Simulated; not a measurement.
# Ionisation potential and electron affinity of GeSO (1T monolayer (Janus))

Wanted: ionisation potential and electron affinity of GeSO (1T monolayer (Janus)) from density functionals and G0W0.

Program: an electronic-structure code. Level of theory: density functionals and G0W0, plane waves, PAW, Coulomb interaction cut off across the vacuum. Results are calculated unless marked as measured.

Report form: the programs' logs are mostly left out.

### 1. The starting structure

The cell holds 3 atoms: 1 Ge, 1 O and 1 S. Its edges and angles: a = 3.124 Å, b = 3.124 Å, c = 27.900 Å, α = 90.0°, β = 90.0°, γ = 120.0°. Vacuum lies along c.

The structure was relaxed with LDA. The runs that relaxed it are not among those shown. The Coulomb interaction is cut off across the vacuum.

### 2. LDA, 9×9×1 mesh

Levels along a band path, at the cheap level, show where the edges lie and whether the meshes to come will hold them.

This step: DFT, LDA, plane waves, PAW; PAW set soft_1.

input.yaml reads:

```yaml
crystal:
  lattice:
    - [3.1242280959, 0.0, 0.0]
    - [-1.5621140479, 2.7056608982, 0.0]
    - [0.0, 0.0, 27.9]
  atoms:
    - { symbol: Ge, position: [0.0, 0.0, 0.5092491062] }
    - { symbol: O, position: [0.3333333333, 0.6666666667, 0.5417298871] }
    - { symbol: S, position: [0.6666666667, 0.3333333333, 0.4582701129] }
  periodic: [true, true, false]
kpoints:
  mp_grid: { grid: [9, 9, 1] }
  band_path:
    path:
      - [0, 0, 0]
      - [0.5, 0, 0]
      - [0.3333333333333, 0.3333333333333, 0]
      - [0, 0, 0]
    npoints: 10
hamiltonian:
  xc: lda
  pseudopotentials: { kind: paw, paw: { folder: soft_1 }, xc_functional: pbe }
scf:
  occupations: { method: fermi_dirac, width: 0.02 }
  n_extra_bands: 5
output:
  eigenvalues: true
  forces: true
  stress: true
  write_density: true
  write_potential: true
  elf: true
  volumetric_format: npy
```

The run is started by

```console
$ dft run input.yaml --threads 4 --pin off --max-ram 17510MiB --backend cpu --events-out ev --progress --plain --runs-dir out
```

Run time: 4 s. Hardware: 4 threads of Arm Neoverse V1, shared host; peak memory 0.46 GiB.

This step gave:

- filled bands: 13
- gap: 0.4636 eV
- valence top at: Γ
- conduction bottom at: Γ
- least direct gap: 0.4635 eV
- cell height: 27.9 Å
- thickness between outer atoms: 2.329 Å
- ionisation potential (top face): 6.488 eV
- electron affinity (top face): 6.025 eV

The gap is direct, at Γ.

Planar mean of the electrostatic potential energy against height above the sheet's middle:

height above the sheet's middle (Å), planar mean of the electrostatic potential energy (eV) and a bar from the least value:
```
       -8       -0.4 ############################
       -7       -0.4 ############################
       -6       -0.4 ############################
       -5       -0.4 ############################
       -4       -0.4 ############################
       -3       -0.6 ############################
       -2       -4.3 #####################
       -1      -15.3 #
        0      -14.0 ###
        1      -15.6 
        2       -1.0 ###########################
        3        0.4 ##############################
        4        0.4 ##############################
        5        0.4 ##############################
        6        0.4 ##############################
        7        0.4 ##############################
        8        0.4 ##############################
```

### 3. r2SCAN, 9×9×1 mesh

The meta-GGA depends on the orbitals through the kinetic-energy density, which usually opens the gap somewhat.

This step: DFT, r2SCAN, plane waves, PAW; PAW set soft_1.

input.yaml reads:

```yaml
crystal:
  lattice:
    - [3.1242280959, 0.0, 0.0]
    - [-1.5621140479, 2.7056608982, 0.0]
    - [0.0, 0.0, 27.9]
  atoms:
    - { symbol: Ge, position: [0.0, 0.0, 0.5092491062] }
    - { symbol: O, position: [0.3333333333, 0.6666666667, 0.5417298871] }
    - { symbol: S, position: [0.6666666667, 0.3333333333, 0.4582701129] }
  periodic: [true, true, false]
kpoints:
  mp_grid: { grid: [9, 9, 1] }
  band_path:
    path: [[0.0, 0.0, 0.0], [0.5, 0.0, 0.0], [0.3333333333, 0.3333333333, 0.0]]
    npoints: 1
hamiltonian:
  xc: r2scan
  pseudopotentials: { kind: paw, paw: { folder: soft_1 } }
scf:
  occupations: { method: fixed }
  n_extra_bands: 5
output:
  eigenvalues: true
  forces: true
  stress: true
```

It took 6.5 s on 4 threads; peak memory 0.89 GiB; 24 s of CPU time.

This step gave:

| Property | Result |
| --- | --- |
| gap | 0.9750 eV |
| valence top at | Γ |
| conduction bottom at | Γ |
| least direct gap | 0.9750 eV |
| cell height | 27.9 Å |
| thickness between outer atoms | 2.329 Å |
| ionisation potential (top face) | 6.411 eV |
| electron affinity (top face) | 5.436 eV |

The gap stands +0.51 eV against LDA.

### 4. HSE06, 6×6×1 mesh

The screened hybrid is the usual rung above semilocal functionals: a quarter of exact exchange, cut off beyond a few ångström.

This step: DFT, HSE06, plane waves, PAW; PAW set soft_1.

input.yaml: that of step 3 with these lines changed.

```diff
@@ -11,3 +11,3 @@
 kpoints:
-  mp_grid: { grid: [9, 9, 1] }
+  mp_grid: { grid: [6, 6, 1] }
   band_path:
@@ -16,3 +16,3 @@
 hamiltonian:
-  xc: r2scan
+  xc: hse06
   pseudopotentials: { kind: paw, paw: { folder: soft_1 } }
@@ -21,5 +21,8 @@
   n_extra_bands: 5
+  convergence: { dr2_threshold: 1.0e-10 }
 output:
   eigenvalues: true
-  forces: true
-  stress: true
+  write_density: true
+  write_potential: true
+  elf: true
+  volumetric_format: npy
```

Elapsed: 40 s, on 4 threads; peak memory 2.6 GiB.

This step gave:

| Quantity | Value |
| --- | --- |
| gap | 1.553 eV |
| valence top at | Γ |
| conduction bottom at | Γ |
| least direct gap | 1.553 eV |
| ionisation potential (top face) | 6.782 eV |
| electron affinity (top face) | 5.229 eV |

The gap stands +1.09 eV against LDA.

### 5. PBE0, 6×6×1 mesh

PBE0 keeps its quarter of exact exchange at all distances, which suits crystals with ε∞ near 4 best.

This step: DFT, PBE0, plane waves, PAW; PAW set soft_1.

input.yaml: that of step 4 with these lines changed.

```diff
@@ -16,3 +16,3 @@
 hamiltonian:
-  xc: hse06
+  xc: pbe0
   pseudopotentials: { kind: paw, paw: { folder: soft_1 } }
@@ -21,8 +21,3 @@
   n_extra_bands: 5
-  convergence: { dr2_threshold: 1.0e-10 }
 output:
   eigenvalues: true
-  write_density: true
-  write_potential: true
-  elf: true
-  volumetric_format: npy
```

Elapsed: 38 s, on 4 threads; peak memory 2.7 GiB; 2.4 min of CPU time.

Numbers from this step:

| Quantity | Value |
| --- | --- |
| gap | 2.262 eV |
| valence top at | Γ |
| conduction bottom at | Γ |
| least direct gap | 2.262 eV |
| ionisation potential (top face) | 7.158 eV |
| electron affinity (top face) | 4.896 eV |

The gap stands +1.80 eV against LDA.

### 6. G0W0@LDA, 88 bands, 6×6×1 mesh

G0W0 replaces the xc potential by the self-energy, built once from these orbitals. Only a window of levels is corrected, while the sums run over the empty bands that the input names. This step takes PAW set soft_1 files.

This step: G0W0 on LDA, plane waves, PAW; PAW set soft_1.

input.yaml reads:

```yaml
crystal:
  lattice:
    - [3.1242280959, 0.0, 0.0]
    - [-1.5621140479, 2.7056608982, 0.0]
    - [0.0, 0.0, 27.9]
  atoms:
    - { symbol: Ge, position: [0.0, 0.0, 0.5092491062] }
    - { symbol: O, position: [0.3333333333, 0.6666666667, 0.5417298871] }
    - { symbol: S, position: [0.6666666667, 0.3333333333, 0.4582701129] }
  periodic: [true, true, false]
kpoints:
  mp_grid: { grid: [6, 6, 1] }
hamiltonian:
  xc: lda
  pseudopotentials: { kind: paw, paw: { folder: soft_1 }, xc_functional: pbe }
scf:
  occupations: { method: fixed }
gw:
  n_empty_bands: 75
  ecut_chi: 27.0
  qp_bands: [v2, c2]
  qp_kpoints: band_edges
  screening: { model: contour_deformation }
```

Elapsed: 12 s, on 4 threads; peak memory 0.69 GiB; 43 s of CPU time.

Numbers from this step:

- bands summed: 88
- plane waves in the screening matrix: 89
- G0W0 gap on the mesh: 1.809 eV
- k of the valence top: 0, 0, 0
- k of the conduction bottom: 0, 0, 0
- starting gap on the mesh: 0.4532 eV
- least direct G0W0 gap on the computed points: 1.809 eV

The gap on the mesh goes from 0.45 eV to 1.81 eV, a correction of +1.36 eV. The program marks an edge row as in doubt. Between the two edge states, bare exchange in place of the xc potential would open the gap by 6.47 eV, and correlation takes back 5.11 eV.

### 7. G0W0@LDA, 225 bands, 6×6×1 mesh

Another rung: the empty bands reach about as high as the screening cutoff, so the two stay in balance.

input.yaml: that of step 6 with these lines changed.

```diff
@@ -18,4 +18,4 @@
 gw:
-  n_empty_bands: 75
-  ecut_chi: 27.0
+  n_empty_bands: 212
+  ecut_chi: 54.0
   qp_bands: [v2, c2]
```

Run time: 43 s. Hardware: 4 threads; peak memory 1.5 GiB.

This step gave:

| Property | Result |
| --- | --- |
| bands summed | 225 |
| plane waves in the screening matrix | 195 |
| G0W0 gap on the mesh | 1.870 eV |
| k of the valence top | 0, 0, 0 |
| k of the conduction bottom | 0, 0, 0 |
| starting gap on the mesh | 0.4532 eV |
| least direct G0W0 gap on the computed points | 1.870 eV |

Against the run with 6×6×1 mesh, 75 empty bands, screening to 27 eV, PAW set soft_1 files, the gap moves by +0.06 eV.

### 8. G0W0@LDA, 470 bands, 6×6×1 mesh

input.yaml: that of step 7 with these lines changed.

```diff
@@ -17,5 +17,6 @@
   occupations: { method: fixed }
+  convergence: { dr2_threshold: 1.0e-10 }
 gw:
-  n_empty_bands: 212
-  ecut_chi: 54.0
+  n_empty_bands: 457
+  ecut_chi: 90.0
   qp_bands: [v2, c2]
```

Run time: 3.6 min. Hardware: 4 threads; peak memory 3.7 GiB.

This step gave:

* bands summed: 470
* plane waves in the screening matrix: 493
* G0W0 gap on the mesh: 1.917 eV
* k of the valence top: 0, 0, 0
* k of the conduction bottom: 0, 0, 0
* starting gap on the mesh: 0.4532 eV
* least direct G0W0 gap on the computed points: 1.917 eV

Against the run with 6×6×1 mesh, 212 empty bands, screening to 54 eV, PAW set soft_1 files, the gap moves by +0.05 eV.

### 9. G0W0@LDA, 853 bands, 6×6×1 mesh

input.yaml: that of step 8 with these lines changed.

```diff
@@ -17,6 +17,5 @@
   occupations: { method: fixed }
-  convergence: { dr2_threshold: 1.0e-10 }
 gw:
-  n_empty_bands: 457
-  ecut_chi: 90.0
+  n_empty_bands: 840
+  ecut_chi: 135.0
   qp_bands: [v2, c2]
```

Elapsed: 15 min, on 4 threads; peak memory 8.3 GiB; 60 min of CPU time.

This step gave:

```yaml
bands_summed: 853
plane_waves_in_the_screening_matrix: 779
g0w0_gap_on_the_mesh: 1.882 eV
k_of_the_valence_top: 0, 0, 0
k_of_the_conduction_bottom: 0, 0, 0
starting_gap_on_the_mesh: 0.4532 eV
least_direct_g0w0_gap_on_the_computed_points: 1.882 eV
```

Against the run with 6×6×1 mesh, 457 empty bands, screening to 90 eV, PAW set soft_1 files, the gap moves by −0.03 eV.

### 10. Edges on one scale

Energies in eV below the vacuum level of the top face. Times are wall times on 4 threads of Arm Neoverse V1, shared host, good to a factor of about two.

```csv
level,mesh,ionisation potential,electron affinity,difference,time
LDA,9×9×1,6.49,6.02,0.46,4 s
r2SCAN,9×9×1,6.41,5.44,0.97,6.5 s
HSE06,6×6×1,6.78,5.23,1.55,40 s
PBE0,6×6×1,7.16,4.90,2.26,38 s
"G0W0@LDA, 88 bands",6×6×1,6.31,4.50,1.81,12 s
"G0W0@LDA, 225 bands",6×6×1,6.58,4.71,1.87,43 s
"G0W0@LDA, 470 bands",6×6×1,6.76,4.84,1.92,3.6 min
"G0W0@LDA, 853 bands",6×6×1,6.84,4.96,1.88,15 min
```

### 11. Summary of results

```json
{
 "LDA": "IP 6.49 eV, EA 6.02 eV",
 "r2SCAN": "IP 6.41 eV, EA 5.44 eV",
 "HSE06": "IP 6.78 eV, EA 5.23 eV",
 "PBE0": "IP 7.16 eV, EA 4.90 eV",
 "G0W0@LDA, 853 bands (short of the band limit)": "IP 6.84 eV, EA 4.96 eV",
 "estimated G0W0 limit": "IP 6.93 eV, EA 5.09 eV",
 "known limits": "not at the basis limit; coarse mesh for a sheet; no spin-orbit coupling"
}
```

In words: From 88 to 853 bands the ionisation potential grows by +0.53 eV while the gap changes by +0.07 eV. A line in one over the bands estimates limits of 6.93 eV and 5.09 eV; the pair below gives 6.93 eV for the first. The sheet has a dipole: the vacuum levels of its two faces differ (by 0.80 eV in one of the runs), so the bottom face's values shift. Absolute G0W0 levels, the valence edge above all, usually converge more slowly with bands than the gap, and all values hold for this one mesh. The mesh in the plane is coarse for a sheet; gap and any exciton binding can still move on denser ones. The many-body steps are scalar-relativistic: spin-orbit coupling is not in them. The program marks a band-edge row as in doubt, so the gap is less sure than its digits.

[Paths, hosts, dates, memory and timing lines, banners, echoed tables and standing remarks are left out of the program output.]

[Logs are printed without paths, hosts, clocks, repeated set-up lines and the standing remarks that a program may print on its own settings, such as how far it seeks lower states.]

[Runs of the session that timed out or met a known fault of the program may be left out.]

[Cells called generated may have been cut or substituted from an entry of the Crystallography Open Database or the Materials Project.]

[Hosts, paths, dates, database ids (printed as entryN), source tags and the programs' standing remarks are cut or masked in the printed files.]
